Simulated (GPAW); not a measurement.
# Calculated records

```cif
data_cr2cs2
_symmetry_space_group_name_H-M 'P 1'
_symmetry_Int_Tables_number 1
_cell_length_a 3.0553
_cell_length_b 3.0553
_cell_length_c 23.1532
_cell_angle_alpha 90.000
_cell_angle_beta 90.000
_cell_angle_gamma 120.000
_cell_volume 187.18
loop_
_atom_site_label
_atom_site_type_symbol
_atom_site_fract_x
_atom_site_fract_y
_atom_site_fract_z
_atom_site_occupancy
S1 S 0.33333 0.66667 0.38872 1
Cr2 Cr 0.66667 0.33333 0.45478 1
C3 C 0.00000 0.00000 0.50000 1
Cr4 Cr 0.33333 0.66667 0.54521 1
S5 S 0.66667 0.33333 0.61128 1
_calc_subject 'Work function of Cr2CS2 MXene monolayer at several levels'
_calc_method 'GPAW, PAW setups; slab in vacuum (and 2 further levels or steps)'
_calc_program 'GPAW 26.7.0'
_calc_settings_of_one_run 'mode pw, cutoff 500 eV, PBE, k mesh (12, 12), fermi-dirac smearing, smearing width 0.05 eV, nbands 160, dipole on, probe 6.8 Å, vac 9 Å, collinear spin, starting moments 0 2 0 2 0 μB'
_calc_cost '9 runs, 69 min in all on 1 thread of Intel Xeon Platinum 8259CL at 2.50GHz (Skylake/Cascade Lake), shared host (the runs of this entry)'
_calc_notes 'One magnetic start was tried; another order may lie lower. The layer’s cell and atoms come from the relaxation; spin-orbit coupling and temperature are left out.'
_calc_work_function_upper_and_lower_face '5.461 and 5.447 eV'
_calc_dipole_along_the_normal '-3.4e-4 e Å, near the numerical noise'
```

[Logs are printed without paths, hosts, clocks, repeated set-up lines and the standing remarks that a program may print on its own settings, such as how far it seeks lower states.]

[Hosts, paths, dates, database ids (printed as entryN), source tags and the programs' standing remarks are cut or masked in the printed files.]
